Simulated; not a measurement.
# Calculated records

## Simulated STM of Ir(111)-(√3×√3)R30°-As, fcc site

The cell holds 13 atoms: 12 Ir and 1 As. Its edges and angles: a = 4.703 Å, b = 4.703 Å, c = 25.789 Å, α = 90.0°, β = 90.0°, γ = 60.0°. Vacuum lies along c.

```
method                                                                : plane-wave DFT, r2SCAN, built-in PAW; Tersoff-Hamann images (and 1 further level or step)
program                                                               : unnamed code
settings of one run                                                   : cutoff 500 eV, 18×18×1 k-mesh, Fermi-Dirac occupations, smearing width 0.05 eV, surface Ir(111)-(√3×√3)R30°-As, fcc site, biases (-0.1, -0.5, -1, 0.1, 0.5, 1) V, heights (3.5) Å, PAW set soft 2
cost                                                                  : 4 runs, 6.8 min in all on 8 threads of Arm Neoverse V2, shared host (the runs of this entry)
notes                                                                 : The program’s warnings: published levels not confirmed and xc potential rough in thin density. Windows of 0.1 eV or less hold few states of the mesh, so their images are sensitive to sampling. The in-plane cell was held at the value typed in, not relaxed. Spin-orbit coupling is left out, which matters for the bands of elements this heavy.
work function                                                         : 4.92 eV
filled states, sample bias -0.1 V, setpoint the mean density at 3.5 Å : corrugation 0.60 Å, highest over As
filled states, sample bias -0.5 V, setpoint the mean density at 3.5 Å : corrugation 0.58 Å, highest over As
filled states, sample bias -1 V, setpoint the mean density at 3.5 Å   : corrugation 0.60 Å, highest over As
empty states, sample bias +0.1 V, setpoint the mean density at 3.5 Å  : corrugation 0.60 Å, highest over As
empty states, sample bias +0.5 V, setpoint the mean density at 3.5 Å  : corrugation 0.74 Å, highest over As
empty states, sample bias +1 V, setpoint the mean density at 3.5 Å    : corrugation 0.60 Å, highest over As
```

The bright spots lie over As in the filled states and over As in the empty states, with corrugations from 0.58 to 0.74 Å. Between 3 and 5 Å the density falls as exp(−2κz) with κ from 1.21 to 1.29 Å⁻¹, so the current drops by a factor of 11 to 13 per ångström.

[Logs are printed without paths, hosts, clocks, repeated set-up lines and the standing remarks that a program may print on its own settings, such as how far it seeks lower states.]

[Hosts, paths, dates, database ids (printed as entryN), source tags and the programs' standing remarks are cut or masked in the printed files.]
